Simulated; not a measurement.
Computed results, one entry a study.

```cif
data_pt
_symmetry_space_group_name_H-M 'P 1'
_symmetry_Int_Tables_number 1
_cell_length_a 3.9200
_cell_length_b 5.5437
_cell_length_c 22.5437
_cell_angle_alpha 90.000
_cell_angle_beta 90.000
_cell_angle_gamma 90.000
_cell_volume 489.91
loop_
_atom_site_label
_atom_site_type_symbol
_atom_site_fract_x
_atom_site_fract_y
_atom_site_fract_z
_atom_site_occupancy
Pt1 Pt 0.00000 0.00000 0.37705 1
Pt2 Pt 0.00000 0.50000 0.37705 1
Pt3 Pt 0.50000 0.25000 0.43852 1
Pt4 Pt 0.50000 0.75000 0.43852 1
Pt5 Pt 0.00000 0.00000 0.49664 1
Pt6 Pt 0.00000 0.50000 0.50698 1
Pt7 Pt 0.50000 0.25602 0.56487 1
Pt8 Pt 0.50000 0.74398 0.56487 1
Pt9 Pt 0.00000 0.00000 0.61274 1
_calc_subject 'Simulated STM of Pt(110) with every second atom of each close-packed row removed'
_calc_method 'plane-wave DFT, r2SCAN, built-in PAW; Tersoff-Hamann images (and 1 further level or step)'
_calc_program 'unnamed code'
_calc_settings_of_one_run 'cutoff 500 eV, 16×12×1 k-mesh, Fermi-Dirac occupations, smearing width 0.05 eV, surface Pt(110) with every second atom of each close-packed row removed, biases (-0.1, -0.5, -1, 0.1, 0.5, 1) V, heights (2.5, 4) Å, PAW set soft 2'
_calc_cost '4 runs, 10 min in all on 4 threads of AMD EPYC 9R14 (Zen 4), shared host (the runs of this entry)'
_calc_notes 'The program’s warnings: xc potential rough in thin density. Windows of 0.1 eV or less hold few states of the mesh, so their images are sensitive to sampling. The in-plane cell was held at the value typed in, not relaxed. Spin-orbit coupling is left out, which matters for the bands of elements this heavy.'
_calc_work_function '5.05 eV'
_calc_filled_states_sample_bias_minus_0p1_v_setpoint_the_mean_density_at_4_a 'corrugation 1.2 Å, highest over Pt'
_calc_filled_states_sample_bias_minus_0p5_v_setpoint_the_mean_density_at_4_a 'corrugation 0.86 Å, highest over Pt'
_calc_filled_states_sample_bias_minus_1_v_setpoint_the_mean_density_at_2p5_a 'corrugation 1.1 Å, highest over Pt'
_calc_filled_states_sample_bias_minus_1_v_setpoint_the_mean_density_at_4_a 'corrugation 0.64 Å, highest over Pt'
_calc_empty_states_sample_bias_plus_0p1_v_setpoint_the_mean_density_at_4_a 'corrugation 1.4 Å, highest over Pt'
_calc_empty_states_sample_bias_plus_0p5_v_setpoint_the_mean_density_at_4_a 'corrugation 0.75 Å, highest over Pt'
_calc_empty_states_sample_bias_plus_1_v_setpoint_the_mean_density_at_4_a 'corrugation 0.74 Å, highest over Pt'
```

[Logs are printed without paths, hosts, clocks, repeated set-up lines and the standing remarks that a program may print on its own settings, such as how far it seeks lower states.]

[Hosts, paths, dates, database ids (printed as entryN), source tags and the programs' standing remarks are cut or masked in the printed files.]
